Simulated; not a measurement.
# Metal on semiconductor: SiC/Hf

Aim: where the metal's Fermi level sits in the semiconductor's gap in SiC/Hf, and what the stack passes. The semiconductor is SiC zinc blende(111), undoped, with its far face capped by hydrogen, and the metal is Hf hcp(0001), in direct contact. After relaxation the nearest pair at the metal is Hf–Si at 2.87 Å, along the normal. The common net has a side of 3.097 Å, which strains the semiconductor by +0.0 % and the metal by -3.2 %, against typed lattice constants near PBE's. The first steps treat the bulk crystals alone.

Main program and level: unnamed code; PBE DFT, plane waves, PAW files, in the first sound run; inputs show where later runs differ.

This is a report of a sequence of runs, with most program output left out.

**1. The starting structure**

The structure is cubic, space group F-43m (No. 216). Conventional cell: a = 4.380 Å, b = 4.380 Å, c = 4.380 Å, α = 90.00°, β = 90.00°, γ = 90.00°. Si has 4 C at 1.90 Å nearest. Nearest to C lie 4 Si at 1.90 Å. Farther neighbours are not listed.

**2. Layer spacing of the electrode, 6 atoms, electrode SiC zinc blende(111)**

The electrode is held to the junction's net and relaxed along the normal; its spacing is used for the ideal lead layers.

Contents of input.yaml:

```yaml
crystal:
  lattice:
    - [3.097, 0.0, 0.0]
    - [-1.5485, 2.6820806755, 0.0]
    - [0.0, 0.0, 7.5866014998]
  atoms:
    - { symbol: Si, position: [0.0, 0.0, 0.0] }
    - { symbol: C, position: [0.0, 0.0, 0.25] }
    - { symbol: Si, position: [0.3333333333, 0.6666666667, 0.3333333333] }
    - { symbol: C, position: [0.3333333333, 0.6666666667, 0.5833333333] }
    - { symbol: Si, position: [0.6666666667, 0.3333333333, 0.6666666667] }
    - { symbol: C, position: [0.6666666667, 0.3333333333, 0.9166666667] }
kpoints:
  mp_grid: { grid: [12, 12, 4] }
scf:
  occupations: { method: fermi_dirac, width: 0.1 }
  max_iter: 150
hamiltonian:
  xc: pbe
relax:
  f_tol: 0.01
  max_steps: 40
  cell: { fix: [a, b, angles] }
```

On the command line:

```
> dft run input.yaml --threads 4 --pin off --max-ram 12288MiB --backend cpu --events-out ev --progress --plain --runs-dir out
```

Wall time 7.8 s (4 threads of Arm Neoverse V2, shared host); peak memory 0.43 GiB; 21 s of CPU time.

Little changed from the start: no atom moved by 0.005 Å and no cell edge by 0.1 %.

Numbers from this step:

* free energy: -2661.4807 eV
* Fermi energy: 10.07 eV
* pressure: -0.01165 GPa

**3. The strained electrode, 2 atoms, electrode Hf hcp(0001)**

System of this step: Hf. The structure is hexagonal, space group P6_3/mmc (No. 194). The conventional cell has a = 3.097 Å, b = 3.097 Å, c = 5.164 Å, α = 90.00°, β = 90.00°, γ = 120.00°. Nearest to Hf lie 12 Hf at 3.10 to 3.14 Å.

input.yaml, the sections that differ from step 2:

```yaml
crystal:
  lattice:
    - [3.097, 0.0, 0.0]
    - [-1.5485, 2.6820806755, 0.0]
    - [0.0, 0.0, 5.1637828125]
  atoms:
    - { symbol: Hf, position: [0.0, 0.0, 0.0] }
    - { symbol: Hf, position: [0.3333333333, 0.6666666667, 0.5] }
kpoints:
  mp_grid: { grid: [12, 12, 6] }
# scf, hamiltonian, relax: as in step 2
```

Run time: 4.3 s. Hardware: 4 threads; peak memory 0.41 GiB; 16 s of CPU time.

Step by step:

```tsv
step	energy less that of the first step (eV)	largest force component (eV/Å)	pressure (GPa)	volume (Å³)
1	0.0000	0.0000	5.77	42.89
2	-0.0002	0.0000	4.28	43.43
3	-0.0011	0.0000	4.94	43.18
4*	-0.0012	0.0000	4.94	43.18
```

Relaxation steps marked * repeat the geometry before them on a plane-wave basis chosen anew for their cell, so energy and pressure can jump there.

The run keeps the 24 symmetry operations that it works with, so distortions that break them were not tested.

```tsv
conventional cell, symmetrised	before	after	change
a (Å)	3.097	3.097	-0.0 %
b (Å)	3.097	3.097	-0.0 %
c (Å)	5.164	5.199	+0.7 %
volume (Å³/atom)	21.45	21.59	+0.7 %
```

Final coordinates:

```xyz
2
Lattice="3.0970 0.0000 0.0000 -1.5485 2.6821 0.0000 0.0000 0.0000 5.1989" Properties=species:S:1:pos:R:3 pbc="T T T"
Hf    0.0000    0.0000    0.0000
Hf    0.0000    1.7881    2.5994
```

Numbers from this step:

```yaml
free_energy: -31442.6833 eV
fermi_energy: 20.65 eV
pressure: 4.942 GPa
```

The cell grew by 0.7 % in volume.

**4. Relaxation**

System of this step: SiC/Hf. The cell holds 18 atoms: 6 C, 6 Si, 5 Hf and 1 H. Its edges and angles: a = 3.097 Å, b = 3.097 Å, c = 42.537 Å, α = 90.0°, β = 90.0°, γ = 120.0°. Vacuum lies along c.

The bonds at the contact set its dipole, and with it the barrier heights, so the interface is relaxed first in a short slab. The dipole correction removes the field between the unlike outer faces.

Contents of input.yaml:

```yaml
crystal:
  lattice:
    - [3.097, 0.0, 0.0]
    - [-1.5485, 2.6820806755, 0.0]
    - [0.0, 0.0, 42.5374678747]
  atoms:
    - { symbol: C, position: [0.0, 0.0, 0.1880694926] }
    - { symbol: Si, position: [0.33333333, 0.66666667, 0.202932079] }
    - { symbol: C, position: [0.33333333, 0.66666667, 0.2475198382] }
    - { symbol: Si, position: [0.66666667, 0.33333333, 0.2623824246] }
    - { symbol: C, position: [0.66666667, 0.33333333, 0.3069701838] }
    - { symbol: Si, position: [0.0, 0.0, 0.3218327702] }
    - { symbol: C, position: [0.0, 0.0, 0.3669694485] }
    - { symbol: Si, position: [0.33333333, 0.66666667, 0.3818320349] }
    - { symbol: C, position: [0.33333333, 0.66666667, 0.4264197941] }
    - { symbol: Si, position: [0.66666667, 0.33333333, 0.4412823805] }
    - { symbol: C, position: [0.66666667, 0.33333333, 0.4858701397] }
    - { symbol: Si, position: [0.0, 0.0, 0.5007327261] }
    - { symbol: Hf, position: [0.0, 0.0, 0.569143004] }
    - { symbol: Hf, position: [0.66666667, 0.33333333, 0.6298398799] }
    - { symbol: Hf, position: [0.0, 0.0, 0.6905367557] }
    - { symbol: Hf, position: [0.66666667, 0.33333333, 0.7512336315] }
    - { symbol: Hf, position: [0.0, 0.0, 0.8119305074] }
    - { symbol: H, position: [0.0, 0.0, 0.1622099374] }
kpoints:
  mp_grid: { grid: [8, 8, 1] }
scf:
  occupations: { method: fermi_dirac, width: 0.1 }
  max_iter: 150
hamiltonian:
  xc: pbe
efield:
  axis: 3
  dipole_correction: true
relax:
  f_tol: 0.04
  max_steps: 60
output:
  forces: true
```

Elapsed: 46 s, on 4 threads; peak memory 1.1 GiB; 3 min of CPU time.

Relaxation path:

```tsv
step	energy less that of the first step (eV)	largest force component (eV/Å)
1	0.0000	0.7635
2	-0.0139	0.8559
3	-0.0656	0.1279
4	-0.0664	0.0566
5	-0.0669	0.0080
```

Forces are held to the 6 operations that the run works with; a distortion that breaks them can't arise in this run.

The atoms that moved most (Å):

```tsv
atom	dx	dy	dz	length
Hf17	0.000	0.000	-0.088	0.088
Hf16	0.000	0.000	0.053	0.053
C1	0.000	0.000	0.050	0.050
H18	0.000	0.000	0.044	0.044
Hf15	0.000	0.000	-0.034	0.034
Hf13	0.000	0.000	-0.031	0.031
Hf14	0.000	0.000	-0.024	0.024
Si12	0.000	0.000	0.014	0.014
```

The relaxed structure:

```cif
data_structure
_symmetry_space_group_name_H-M 'P 1'
_symmetry_Int_Tables_number 1
_cell_length_a 3.0970
_cell_length_b 3.0970
_cell_length_c 42.5375
_cell_angle_alpha 90.000
_cell_angle_beta 90.000
_cell_angle_gamma 120.000
_cell_volume 353.33
loop_
_atom_site_label
_atom_site_type_symbol
_atom_site_fract_x
_atom_site_fract_y
_atom_site_fract_z
_atom_site_occupancy
C1 C 0.00000 0.00000 0.18924 1
Si2 Si 0.33333 0.66667 0.20326 1
C3 C 0.33333 0.66667 0.24781 1
Si4 Si 0.66667 0.33333 0.26270 1
C5 C 0.66667 0.33333 0.30728 1
Si6 Si 0.00000 0.00000 0.32214 1
C7 C 0.00000 0.00000 0.36673 1
Si8 Si 0.33333 0.66667 0.38158 1
C9 C 0.33333 0.66667 0.42618 1
Si10 Si 0.66667 0.33333 0.44105 1
C11 C 0.66667 0.33333 0.48567 1
Si12 Si 0.00000 0.00000 0.50106 1
Hf13 Hf 0.00000 0.00000 0.56843 1
Hf14 Hf 0.66667 0.33333 0.62927 1
Hf15 Hf 0.00000 0.00000 0.68974 1
Hf16 Hf 0.66667 0.33333 0.75248 1
Hf17 Hf 0.00000 0.00000 0.80986 1
H18 H 0.00000 0.00000 0.16324 1
```

This step gave:

```
free energy  : -83943.6718 eV
Fermi energy : 8.635 eV
```

The largest force component on a free atom ends at 0.0080 eV/Å. At one or more of this run's solves the program warned of density in the dipole ramp over its bound, where dipole, forces and levels can be off.

**5. T(E) from the semiconductor into the metal, atomic planes in the barrier 6, gap between the electrodes 10.48 Å**

This step: PBE DFT, plane waves, PAW files; ballistic transmission by layer matching between semi-infinite leads.

System of this step: SiC/Hf. The cell holds 39 atoms: 13 C, 13 Si, 12 Hf and 1 H. Cell: a = 3.097 Å, b = 3.097 Å, c = 91.521 Å, α = 90.0°, β = 90.0°, γ = 120.0°. Regions: left electrode, 20 atoms (10 C and 10 Si); barrier, 6 atoms (3 C and 3 Si); right electrode, 12 atoms (12 Hf). Vacuum lies along c.

The semiconductor is one lead and the metal the other. The lead's open channels mark its band edges against the Fermi level.

Contents of input.yaml:

```yaml
crystal:
  lattice:
    - [3.097, 0.0, 0.0]
    - [-1.5485, 2.6820806755, 0.0]
    - [0.0, 0.0, 91.5213092299]
  atoms:
    - { symbol: C, position: [0.66666667, 0.33333333, 0.1649888985] }
    - { symbol: Si, position: [0.0, 0.0, 0.1718955888] }
    - { symbol: C, position: [0.0, 0.0, 0.1926182282] }
    - { symbol: Si, position: [0.33333333, 0.66666667, 0.1995249185] }
    - { symbol: C, position: [0.33333333, 0.66666667, 0.220247558] }
    - { symbol: Si, position: [0.66666667, 0.33333333, 0.2271542482] }
    - { symbol: C, position: [0.66666667, 0.33333333, 0.2478768877] }
    - { symbol: Si, position: [0.0, 0.0, 0.254783578] }
[... 27 atom lines left out ...]
    - { symbol: Hf, position: [0.66666667, 0.33333333, 0.7902250018] }
    - { symbol: Hf, position: [0.0, 0.0, 0.818627581] }
    - { symbol: Hf, position: [0.66666667, 0.33333333, 0.8470301603] }
    - { symbol: H, position: [0.66666667, 0.33333333, 0.1529698397] }
kpoints:
  mp_grid: { grid: [12, 12, 1] }
scf:
  occupations: { method: fermi_dirac, width: 0.1 }
  max_iter: 150
hamiltonian:
  xc: pbe
efield:
  axis: 3
  dipole_correction: true
output:
  transmission:
    kmesh: [18, 18]
    e_range: [-2.5, 2.5]
    de: 0.05
    leads: [[8, 10], [32, 34]]
  dos: { projected: true, e_range: [-6, 5], de: 0.05 }
  write_potential: true
  write_density: true
  volumetric_format: npy
  elf: true
```

Elapsed: 9.1 min, on 4 threads; peak memory 6 GiB; 36 min of CPU time.

Numbers from this step:

| Quantity | Value |
| --- | --- |
| free energy | -200203.1145 eV |
| Fermi energy | 9.463 eV |
| level to which the leads are filled | 0 eV from the Fermi level |
| transmission at the Fermi level (a spin, zone mean) | 0 |
| channels of the lower lead | 0 |
| channels of the upper lead | 0.6296 |
| potential step in the lower lead | 2.5 meV |
| potential step in the upper lead | 6.8 meV |
| work function, upper face | 4.428 eV |
| work function, lower face | 3.526 eV |
| dipole moment | -0.04140 e·Å |
| dipole field | -0.009855 V/Å |

One spin. Table of transmission, zone mean by energy, zero at the Fermi level:

energy (eV), transmission, zone mean and a bar:
```
   -2.400      0.302 ##############################
   -2.200      0.148 ###############
   -2.000      0.065 ######
   -1.800      0.032 ###
   -1.600      0.018 ##
   -1.400      0.017 ##
   -1.200      0.024 ##
   -1.000      0.019 ##
   -0.800      0.004 
   -0.600      0.000 
   -0.400      0.000 
   -0.200      0.000 
    0.000      0.000 
    0.200      0.000 
    0.400      0.000 
    0.600      0.000 
    0.800      0.002 
    1.000      0.048 #####
    1.200      0.060 ######
    1.400      0.045 ####
    1.600      0.008 #
    1.800      0.003 
    2.000      0.009 #
    2.200      0.015 ##
    2.400      0.020 ##
```

One spin. Open channels, zone mean against energy, zero at the Fermi level:

```tsv
energy (eV)	lower lead	upper lead
-2.50	1.63	0.667
-2.35	1.58	0.639
-2.25	1.56	0.583
-2.10	1.41	0.627
-1.95	1.39	0.590
-1.80	1.17	0.552
-1.70	1.05	0.491
-1.55	0.824	0.664
-1.40	0.657	0.719
-1.30	0.583	0.941
-1.15	0.472	1.12
-1.00	0.306	1.25
-0.90	0.213	1.31
-0.75	0.0648	1.34
-0.60	0	1.01
-0.45	0	0.481
-0.35	0	0.5
-0.20	0	0.451
-0.05	0	0.648
0.00	0	0.630
0.05	0	0.667
0.20	0	1.06
0.35	0	1.23
0.45	0	1.23
0.60	0	1.26
0.75	0.00926	1.22
0.90	0.0278	1.18
1.00	0.0648	1.06
1.15	0.0648	0.935
1.30	0.120	0.790
1.40	0.139	0.765
1.55	0.176	0.793
1.70	0.213	0.830
1.80	0.306	0.923
1.95	0.306	0.948
2.10	0.343	1.11
2.25	0.361	1.15
2.35	0.472	1.09
2.50	0.528	1.05
```

Projected DOS an atom over height of the atomic layer and energy from the Fermi level. Layers: H C Si C Si C Si C Si C Si C Si C Si C Si C Si C Si C Si C Si C Si Hf Hf Hf Hf Hf Hf Hf Hf Hf Hf Hf Hf; projections on atoms miss part of the total, and the computed bands can run out at the top of the range; a column is the mean of 3 neighbouring layers, the last of those left over.

Ten even steps from '_' (0.00 states/eV) to '@' (1.59 states/eV), each cell a mean:
```
..................------==
..::::::::::::....++======
..............__..==----++
________________..======++
____..__..__..____========
__________________++++++**
__________________********
__________________######**
__________________@@@@@@@@
________________..@@%%%%%%
__________________==----**
________________..%%%%%%%%
......::..::....::########
..--::--::--::::..======--
::==::--::--::==::++++++++
..--::--::--::--::======++
::==----::--::--::--====--
..----------::--::--------
::--::--::::::::::........
..::::::::::..::::........
::..::::::::::::::________
......::..::..::..________
```
Columns: height of the atomic layer (Å) from 14.9 to 74.9 (not evenly spaced); rows upwards: energy from the Fermi level (eV) from -6 to 5.

ELF in the ca plane at fractional y = 0.333, with atoms of C and Si and Hf and H within 0.2 Å of it. It is the smooth field of the valence electrons, not physical close to the nuclei.

Ten even steps from '0' (0.02) to '9' (0.91), each cell a mean:
```
12355311368744678986322111222321466312322223
00011000243226985576201123456424899722555555
00000000121327981165200135777525989833677776
00011100244326986686201123455423798622554455
12466312468744568986322111222321355213221123
35899633568752135665454212321232111233113211
57899733567741012433565213431144322343124421
35788633468852236775454212321232111123113211
```
Columns run along c (16.0 Å, from fractional 0.43 to 0.61 of the cell), rows up along a (3.1 Å). Atoms in or near the plane, at fractional coordinates: Si at (0.48, 0.67), C at (0.50, 0.67), Hf at (0.56, 0.67).

Electrostatic potential energy in the ca plane at fractional y = 0.333, with atoms of C and Si and Hf and H within 0.2 Å of it. With pseudopotentials it is smooth inside the atoms' cores, unlike the true potential.

Values in eV, 5 rows by 16 columns, each cell a mean:
```
 13  13  13  13  13  13   9  -4   3  12  10  10   5 -21   3  -8
 13  13  13  13  13  13 -13 -32  -9  13  12  11  -3 -44 -11 -40
 13  13  13  13  13  13   8  -5   3  12  10   9   5 -22   2  -9
 13  13  13  13  13  13  13  10   2   9   4   5   9   7  11   5
 13  13  13  13  13  13  13  10   2   9   4   5  10   8  11   5
```
Columns run along c (16.0 Å, from fractional 0.08 to 0.26 of the cell; values clipped at the 3rd and 97th percentile), rows up along a (3.1 Å). Atoms in or near the plane, at fractional coordinates: C at (0.16, 0.67), Si at (0.23, 0.67), C at (0.25, 0.67), H at (0.15, 0.67).

Valence density in the ca plane at fractional y = 0.333, with atoms of C and Si and Hf and H within 0.2 Å of it. It is the smooth field of the valence electrons, not physical close to the nuclei.

Ten even steps from '0' (0.0 e/Å³) to '9' (1.8 e/Å³), each cell a mean:
```
00000000000000000000012354210011110011221112
00000000000000000000256896210000000001111235
00000000000000000001499997310000000001100247
00000000000000000000245786210000000001211235
00000000000000000000011343210011110011221112
00000000000000000000000122111123321112221000
00000000000000000000000111111234421112221000
00000000000000000000000122111123321112221001
```
Columns run along c (16.0 Å, from fractional 0.07 to 0.25 of the cell), rows up along a (3.1 Å). Atoms in or near the plane, at fractional coordinates: C at (0.16, 0.67), Si at (0.23, 0.67), H at (0.15, 0.67).

The semiconductor's channels close between -0.70 and +0.70 eV. In the worse lead the potential repeats within 6.8 meV, which the program lets pass.

(Part 1 of 2 ends here.)

[Logs are printed without paths, hosts, clocks, repeated set-up lines and the standing remarks that a program may print on its own settings, such as how far it seeks lower states.]

[Hosts, paths, dates, database ids (printed as entryN), source tags and the programs' standing remarks are cut or masked in the printed files.]
